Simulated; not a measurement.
**1 ML Cr on Re(0001), fcc site, 3 substrate layers: parallel and opposed starts**

A self-consistent run ends on one state, which hangs on the start. Several orders of 1 ML Cr on Re(0001), fcc site, 3 substrate layers are therefore started and their energies compared.

Method: PBE; plane-wave spin-polarised DFT, collinear, PAW, self-consistent single point; PAW set soft_1.

## 1. Set-up

The cell holds 4 atoms: 3 Re and 1 Cr. Its edges and angles: a = 2.761 Å, b = 2.761 Å, c = 20.588 Å, α = 90.0°, β = 90.0°, γ = 120.0°. pseudomorphic film on a typed substrate lattice, hard-sphere layer spacings, unrelaxed, 14 A of vacuum. Vacuum lies along c.

## 2. Order 1, typed as ferro +

The density is converged from the given moments; the state reached depends on that start.

All moments start parallel, the simplest order.

input.yaml reads:

```yaml
crystal:
  lattice:
    - [2.7608, 0.0, 0.0]
    - [-1.3804, 2.390923, 0.0]
    - [0.0, 0.0, 20.588237]
  atoms:
    - { symbol: Re, position: [0.0, 0.0, 0.34] }
    - { symbol: Re, position: [0.666667, 0.333333, 0.448271] }
    - { symbol: Re, position: [0.0, 0.0, 0.556541] }
    - { symbol: Cr, position: [0.333333, 0.666667, 0.66], spin: 2.5 }
magnetization:
  spin_polarized: true
kpoints:
  mp_grid: { grid: [18, 18, 1] }
hamiltonian:
  xc: pbe
  pseudopotentials: { kind: paw, paw: { folder: soft_1 } }
scf:
  occupations: { method: fermi_dirac, width: 0.05 }
  lower_state_search: "off"
checkpoint:
  write: ground.run
  compress: false
  write_wavefunctions: false
  write_every: 100000
```

The run is started by

```bash
$ dft run input.yaml --threads 4 --pin off --max-ram 8192MiB --backend cpu --events-out ev --progress --plain --runs-dir out
```

Numbers of over 12 decimals in the logs are rounded to 6 here.

Output:

```text
Warning: the atoms were moved onto the symmetric positions of the space group found under crystal.symmetry.tolerance 1.0e-5 (fractional; no operation is sought that the atoms, as they stand in a round, miss by more than twice it, and no atom is moved by as much as it), and the run uses the moved positions. Before a round's move an operation carried an atom to 2.76e-6 Å from where it should land, the largest such dist [...]
Engine: dft, aarch64-unknown-linux-gnu
Pseudopotentials: kind: paw
Pseudopotential: Re, paw, valence charge 15, recommended cutoff 420 eV (normal), soft_1/Re.paw
Pseudopotential: Cr, paw, valence charge 14, recommended cutoff 420 eV (normal), soft_1/Cr.paw
Functional definition: PBE
  parameter kappa = 0.804
  parameter beta = 0.066725
  exchange = pbe_x(kappa = kappa, mu = beta*pi^2/3)
  correlation = pbe_c(beta = beta)
Crystal: 4 atoms, lattice volume = 135.900 Å³
Basis set: ecut = 420 eV, 2643 PW (Γ)
Bands: 37, of which v1, the nominal top of the filled ones, is band 30 counted from 1 (29 counted from 0)
Symmetry: 6 space group operations
Space group: P3m1 (ITA 156), of the structure as read, at distance tolerance 5.1e-5 Å
Magnetic group: BNS 156.49 (UNI 1279), of the structure as read, at distance tolerance 5.1e-5 Å
k-points: 37 of 324 (time reversal used)
Non-local potential: Re, projectors of the file, l = 0: 3, l = 1: 2, l = 2: 2, l = 3: 1
Non-local potential: Cr, projectors of the file, l = 0: 3, l = 1: 2, l = 2: 3, l = 3: 1
PAW form: soft (Blöchl's): semilocal exchange-correlation on the pseudo side does not see the compensation charge
PAW one-centre angular grid: Re, 590 points (default); XC on 64 Gauss nodes
PAW one-centre angular grid: Cr, 590 points (default); XC on 64 Gauss nodes
Initial density: superposition of atomic densities (neutral atoms: chi_scale 0, normalization atom)
Starting moments: Σ|m| = 2.5 μB on 1 of 4 sites
Initial wavefunctions: pseudopotential atomic-orbital guess
Functional: x = pbe(κ = 0.804, μ = 0.219515), c = pbe(β = 0.066725)
SCF iter   1: F=—  HF=-35988.530005 eV  |F-HF|=—  |Δ(HF+E_count)|=         —  Δρ=1.26e-1 (↑1.26e-1 ↓4.10e-2)  dr2=2.10e2  dr2_m=2.71e0  M=1.375 μB ∫|m|=1.473 μB  β_m=0.30  ethr=3.10e-3  ⟨swp⟩=8.5  Hψ=13293  notcnv=0
preconditioner: auto → LDOS  [metal: Δε(μ)=0.007 eV  Ē_g=5.675 eV  σ=0.050 eV  W_gap=0.03  n_scr=14 (ndim 8)  ℏωp=16.6 eV  f_vac=0.495  D(μ)=3.71/eV (n_scr^D=14)]
spin=Collinear: LDOS preconditioning applied to the charge; magnetization (m = ρ↑ − ρ↓) channel mixes plain (no charge-response kernel on spin).
SCF iter   2: F=—  HF=-35984.317410 eV  |F-HF|=—  |Δ(HF+E_count)|=    4.21e0  Δρ=6.41e-2 (↑6.41e-2 ↓3.35e-2)  dr2=9.30e1  dr2_m=4.38e-1  M=1.795 μB ∫|m|=2.057 μB  β_m=0.30  ethr=3.10e-3  ⟨swp⟩=2.9  Hψ=6061  notcnv=0  defer=47
SCF iter   3: F=—  HF=-35982.901045 eV  |F-HF|=—  |Δ(HF+E_count)|=    1.42e0  Δρ=3.41e-2 (↑3.41e-2 ↓2.82e-2)  dr2=9.54e0  dr2_m=3.23e-2  M=2.087 μB ∫|m|=2.365 μB  β_m=1.00  ethr=3.10e-3  ⟨swp⟩=3.6  Hψ=7690  notcnv=0  defer=51
SCF iter   4: F=—  HF=-35983.045351 eV  |F-HF|=—  |Δ(HF+E_count)|=   1.44e-1  Δρ=3.58e-2 (↑3.58e-2 ↓1.81e-2)  dr2=1.79e1  dr2_m=1.14e-1  M=1.811 μB ∫|m|=2.168 μB  β_m=0.30  ethr=3.10e-3  ⟨swp⟩=2.9  Hψ=6336  notcnv=0  defer=44
SCF iter   5: F=—  HF=-35982.684760 eV  |F-HF|=—  |Δ(HF+E_count)|=   3.61e-1  Δρ=3.53e-3 (↑3.53e-3 ↓3.39e-3)  dr2=1.08e-1  dr2_m=2.02e-3  M=1.943 μB ∫|m|=2.282 μB  β_m=1.00  ethr=3.10e-3  ⟨swp⟩=3.1  Hψ=4404  notcnv=0  defer=44
SCF iter   6: F=—  HF=-35982.701542 eV  |F-HF|=—  |Δ(HF+E_count)|=   1.68e-2  Δρ=2.92e-3 (↑2.92e-3 ↓2.32e-3)  dr2=7.13e-2  dr2_m=4.79e-4  M=1.935 μB ∫|m|=2.304 μB  β_m=0.30  ethr=1.82e-4  ⟨swp⟩=2.9  Hψ=4888  notcnv=0  defer=50
SCF iter   7: F=—  HF=-35982.706305 eV  |F-HF|=—  |Δ(HF+E_count)|=   4.76e-3  Δρ=5.29e-3 (↑5.29e-3 ↓3.18e-3)  dr2=4.08e-1  dr2_m=1.76e-3  M=1.948 μB ∫|m|=2.337 μB  β_m=1.00  ethr=1.21e-4  ⟨swp⟩=2.4  Hψ=4144  notcnv=0  defer=50
SCF iter   8: F=—  HF=-35982.701034 eV  |F-HF|=—  |Δ(HF+E_count)|=   5.27e-3  Δρ=1.63e-3 (↑1.63e-3 ↓8.95e-4)  dr2=2.30e-2  dr2_m=3.17e-4  M=1.945 μB ∫|m|=2.356 μB  β_m=1.00  ethr=1.21e-4  ⟨swp⟩=2.1  Hψ=3197  notcnv=0  defer=50
SCF iter   9: F=—  HF=-35982.701318 eV  |F-HF|=—  |Δ(HF+E_count)|=   2.84e-4  Δρ=7.76e-4 (↑7.57e-4 ↓7.76e-4)  dr2=1.16e-2  dr2_m=6.53e-5  M=1.948 μB ∫|m|=2.371 μB  β_m=1.00  ethr=3.90e-5  ⟨swp⟩=2.1  Hψ=3698  notcnv=0  defer=50
SCF iter  10: F=—  HF=-35982.701705 eV  |F-HF|=—  |Δ(HF+E_count)|=   3.87e-4  Δρ=3.26e-4 (↑3.26e-4 ↓2.92e-4)  dr2=1.73e-4  dr2_m=1.01e-4  M=1.956 μB ∫|m|=2.387 μB  β_m=1.00  ethr=1.97e-5  ⟨swp⟩=1.6  Hψ=2858  notcnv=0  defer=50
[...]
SCF iter  12: F=—  HF=-35982.701970 eV  |F-HF|=—  |Δ(HF+E_count)|=   1.45e-4  Δρ=1.45e-4 (↑9.15e-5 ↓1.45e-4)  dr2=9.82e-5  dr2_m=1.62e-5  M=1.962 μB ∫|m|=2.404 μB  β_m=0.30  ethr=1.27e-7  ⟨swp⟩=2.0  Hψ=3501  notcnv=0  defer=50
Mixer restart at iter 12: flushing history
spin-set hold released at iteration 12 (site moments contracting): the magnetisation degrees of freedom join the quasi-Newton model from the next iteration; the mixer history was flushed
SCF iter  13: F=—  HF=-35982.702091 eV  |F-HF|=—  |Δ(HF+E_count)|=   1.21e-4  Δρ=1.51e-4 (↑1.43e-4 ↓1.51e-4)  dr2=4.19e-5  dr2_m=2.60e-5  M=1.964 μB ∫|m|=2.407 μB  β_m=0.56  ethr=1.27e-7  ⟨swp⟩=1.3  Hψ=2775  notcnv=0  defer=50
SCF iter  14: F=—  HF=-35982.702264 eV  |F-HF|=—  |Δ(HF+E_count)|=   1.73e-4  Δρ=1.81e-4 (↑1.43e-4 ↓1.81e-4)  dr2=1.54e-5  dr2_m=3.23e-5  M=1.969 μB ∫|m|=2.420 μB  β_m=0.82  ethr=7.10e-8  ⟨swp⟩=2.7  Hψ=4985  notcnv=0  defer=50
SCF iter  15: F=—  HF=-35982.702301 eV  |F-HF|=—  |Δ(HF+E_count)|=   3.67e-5  Δρ=1.96e-4 (↑1.96e-4 ↓9.08e-5)  dr2=1.97e-5  dr2_m=2.49e-5  M=1.975 μB ∫|m|=2.432 μB  β_m=0.38  ethr=2.61e-8  ⟨swp⟩=2.8  Hψ=5190  notcnv=0  defer=50
SCF iter  16: F=—  HF=-35982.702314 eV  |F-HF|=—  |Δ(HF+E_count)|=   1.30e-5  Δρ=9.47e-5 (↑4.45e-5 ↓9.47e-5)  dr2=1.87e-5  dr2_m=5.87e-6  M=1.979 μB ∫|m|=2.440 μB  β_m=0.74  ethr=2.61e-8  ⟨swp⟩=2.6  Hψ=4937  notcnv=0  defer=50
SCF iter  17: F=—  HF=-35982.702322 eV  |F-HF|=—  |Δ(HF+E_count)|=   8.15e-6  Δρ=5.89e-5 (↑3.31e-5 ↓5.89e-5)  dr2=2.24e-5  dr2_m=9.09e-7  M=1.985 μB ∫|m|=2.452 μB  β_m=0.86  ethr=2.61e-8  ⟨swp⟩=2.6  Hψ=4322  notcnv=0  defer=50
SCF iter  18: F=—  HF=-35982.702325 eV  |F-HF|=—  |Δ(HF+E_count)|=   2.90e-6  Δρ=2.75e-5 (↑2.53e-5 ↓2.75e-5)  dr2=9.30e-6  dr2_m=1.97e-7  M=1.988 μB ∫|m|=2.457 μB  β_m=0.68  ethr=2.61e-8  ⟨swp⟩=2.0  Hψ=3762  notcnv=0  defer=50
SCF iter  19: F=—  HF=-35982.702325 eV  |F-HF|=—  |Δ(HF+E_count)|=   5.85e-7  Δρ=1.05e-5 (↑5.00e-6 ↓1.05e-5)  dr2=1.41e-7  dr2_m=4.97e-8  M=1.989 μB ∫|m|=2.458 μB  β_m=0.84  ethr=1.58e-8  ⟨swp⟩=2.6  Hψ=4419  notcnv=0  defer=50
SCF iter  20: F=-35982.702325 eV  HF=-35982.702325 eV  |F-HF|=4.73e-10  |Δ(HF+E_count)|=   4.20e-7  Δρ=4.14e-6 (↑3.22e-6 ↓4.14e-6)  dr2=5.25e-8  dr2_m=6.28e-9  M=1.989 μB ∫|m|=2.458 μB  ethr=1.69e-10  ⟨swp⟩=9.1  Hψ=9665  notcnv=0
SCF 1 converged in 20 iterations: F = -35982.702325 eV  dr2 = 5.25e-8
  greatest PAW one-centre occupation: 1.000 electrons in one spin orbital (limit 2), on the Cr atom at site 3 (counted from 0), in its partial waves of l = 0
SCF converged after 20 iterations
Magnetization: 1.9890 μB (30.4945 up, 28.5055 down)
Absolute magnetization: 2.4592 μB (∫|ρ↑−ρ↓|, with the PAW one-centre terms)
Spin contamination: 0.2461 ħ² per cell (⟨S²⟩ above its minimum at these occupations)
Per-site moments (μB) at R_I (Å): [(-0.017068, 1.130400), (0.029093, 1.130394), (-0.165159, 1.097416), (1.892793, 1.097416)]
Free energy (F): -35982.702325 eV
Harris-Foulkes:  -35982.702325 eV  (|F-HF|=4.73e-10)
Internal energy: -35982.664449 eV  (E = F + TS)
E sigma→0 (E₀):  -35982.683387 eV
Entropy (-TS):   -0.037876 eV (-9.469 meV/atom)
Fermi energy:    6.960013 eV
--- Per-component energies (eV) ---
  E_band       = -1296.559674
  E_kinetic    = 1862.736410
  E_local      = -59413.078132  (includes V_loc(G=0)·N_el)
  E_nonlocal   = 287.141753
  E_hartree    = 28852.790484
  E_xc         = -1180.558237
  E_vxc        = -1011.024435  (∫ρ·V_xc dr)
  E_paw        = -27334.636659  (= ΣΔE_a)
  E_vpaw       = -727.906221  (= ΣTr[D̂ρ^β])
  E_aug_tail   = 0.001012  (compensation charges beyond the density's cutoff)
  E_ewald      = 20942.938921
  E_smearing   = -0.037876  (= −TS)
  E_closure    = 0.000000  (closes the sum)
  Σ components = -35982.702325   (vs F -35982.702325, Δ=0.00e0)
```

Elapsed: 13 s, on 4 threads of Arm Neoverse V2, shared host; peak memory 0.55 GiB; 49 s of CPU time.

Site moment by atom:

```
atom  site moment (μB)
 Re1             -0.02
 Re2              0.03
 Re3             -0.17
 Cr4              1.89
```

The run ends ferromagnetic, with moments up to 1.89 μB.

## 3. Start 2: antiferro q=(0,1/2,0) +−

Wavevectors q are in fractions of the reciprocal vectors of the first cell as typed.

Opposed moments come next; the k mesh has the same density, so that energies compare.

This order needs a doubled cell of 8 atoms.

input.yaml, the sections that differ from step 2:

```yaml
crystal:
  lattice:
    - [2.7608, 0.0, 0.0]
    - [-2.7608, 4.781846, 0.0]
    - [0.0, 0.0, 20.588237]
  atoms:
    - { symbol: Re, position: [0.0, 0.0, 0.34] }
    - { symbol: Re, position: [0.0, 0.5, 0.34] }
    - { symbol: Re, position: [0.666667, 0.1666665, 0.448271] }
    - { symbol: Re, position: [0.666667, 0.6666665, 0.448271] }
    - { symbol: Re, position: [0.0, 0.0, 0.556541] }
    - { symbol: Re, position: [0.0, 0.5, 0.556541] }
    - { symbol: Cr, position: [0.333333, 0.3333335, 0.66], spin: 2.5 }
    - { symbol: Cr, position: [0.333333, 0.8333335, 0.66], spin: -2.5 }
kpoints:
  mp_grid: { grid: [18, 9, 1] }
# magnetization, hamiltonian, scf, checkpoint: as in step 2
```

Output:

```text
[...]
Crystal: 8 atoms, lattice volume = 271.800 Å³
Basis set: ecut = 420 eV, 5295 PW (Γ)
Bands: 74, of which v1, the nominal top of the filled ones, is band 59 counted from 1 (58 counted from 0)
Symmetry: 2 space group operations
[...]
k-points: 50 of 162 (time reversal used)
[...]
Starting moments: Σ|m| = 5 μB on 2 of 8 sites
Starting magnetic order: antiferromagnet; a translation exchanges its spin sublattices: spin-degenerate at every k-point
[...]
SCF iter   1: F=—  HF=-71976.876473 eV  |F-HF|=—  |Δ(HF+E_count)|=         —  Δρ=9.67e-2 (↑9.67e-2 ↓9.67e-2)  dr2=4.14e2  dr2_m=6.70e0  M=0.000 μB ∫|m|=2.011 μB  β_m=0.30  ethr=3.10e-3  ⟨swp⟩=8.9  Hψ=17186  notcnv=0  defer=19
[...]
SCF iter  16: F=-71965.748702 eV  HF=-71965.748702 eV  |F-HF|=1.85e-8  |Δ(HF+E_count)|=   1.63e-7  Δρ=1.61e-6 (↑1.61e-6 ↓1.61e-6)  dr2=5.50e-8  dr2_m=4.50e-9  M=0.000 μB ∫|m|=6.148 μB  ethr=8.47e-11  ⟨swp⟩=12.8  Hψ=13263  notcnv=0
SCF 1 converged in 16 iterations: F = -71965.748702 eV  dr2 = 5.50e-8
[...]
SCF converged after 16 iterations
Magnetization: 0.0000 μB (59.0000 up, 59.0000 down)
Absolute magnetization: 6.1525 μB (∫|ρ↑−ρ↓|, with the PAW one-centre terms)
[...]
Per-site moments (μB) at R_I (Å): [(-0.00231142, 1.130400), (0.00231142, 1.130400), (-0.00334316, 1.130393), (0.00334316, 1.130393), (0.090194, 1.097416), (-0.090194, 1.097416), (2.593748, 1.097416), (-2.593748, 1.097416)]
Free energy (F): -71965.748702 eV
[...]
Internal energy: -71965.677769 eV  (E = F + TS)
E sigma→0 (E₀):  -71965.713236 eV
Entropy (-TS):   -0.070932 eV (-8.867 meV/atom)
Fermi energy:    6.843139 eV
[...]
```

Elapsed: 28 s, on 4 threads; peak memory 1.4 GiB.

Site moment by atom:

```
atom  site moment (μB)
 Re1              0.00
 Re2              0.00
 Re3              0.00
 Re4              0.00
 Re5              0.09
 Re6             -0.09
 Cr7              2.59
 Cr8             -2.59
```

The run ends antiferromagnetic, with moments up to 2.59 μB, 43.0 meV an atom below the first run in free energy.

## 4. Ranking

Lowest of the starts tried; no proof of the ground state. Ranking, by row:

| typed order | final state | order kept | energy over the lowest (meV an atom) | energy (meV a magnetic atom) | largest moment (μB) | net moment (μB a cell) | atoms |
| --- | --- | --- | --- | --- | --- | --- | --- |
| antiferro q=(0,1/2,0) +- | antiferromagnetic | yes | 0 | 0 | 2.594 | 0 | 8 |
| ferro + | ferromagnetic | yes | 43.01 | 172 | 1.893 | 1.989 | 4 |

## 5. Outcome

```json
{"lowest state found": "antiferromagnetic (typed antiferro q=(0,1/2,0) +−)", "largest site moment in that state": "2.59 μB", "net moment a cell in that state": "0 μB", "next state": "ferromagnetic, 172 meV a magnetic atom higher"}
```

**Reading.** Of the runs that finished, the antiferromagnetic state from the start «antiferro q=(0,1/2,0) +−» lies lowest, with moments up to 2.59 μB, 172 meV a magnetic atom below the next, a ferromagnetic state. The moment on Cr4 and its copies runs from 1.89 to 2.59 μB over the orders, so it hangs on the order, and a model of rigid spins is rough.

**Limits.** Only free energies at a smearing of 0.05 eV are compared; with states at the Fermi level the differences shift at zero width. Only the starts of this study were tried, which is no proof of the ground state: further patterns and wavevectors are not in the ranking. The program's own search for lower states was off in the run that this rests on.

[Logs and program files are shortened in this print: banners, set-up blocks, solver, clock and traceback lines can be left out without a mark of their own.]

[Logs are printed without paths, hosts, clocks, repeated set-up lines and the standing remarks that a program may print on its own settings, such as how far it seeks lower states.]

[Hosts, paths, dates, database ids (printed as entryN), source tags and the programs' standing remarks are cut or masked in the printed files.]

[Where a cell is said to come from a database of computed structures, the database is the Materials Project.]
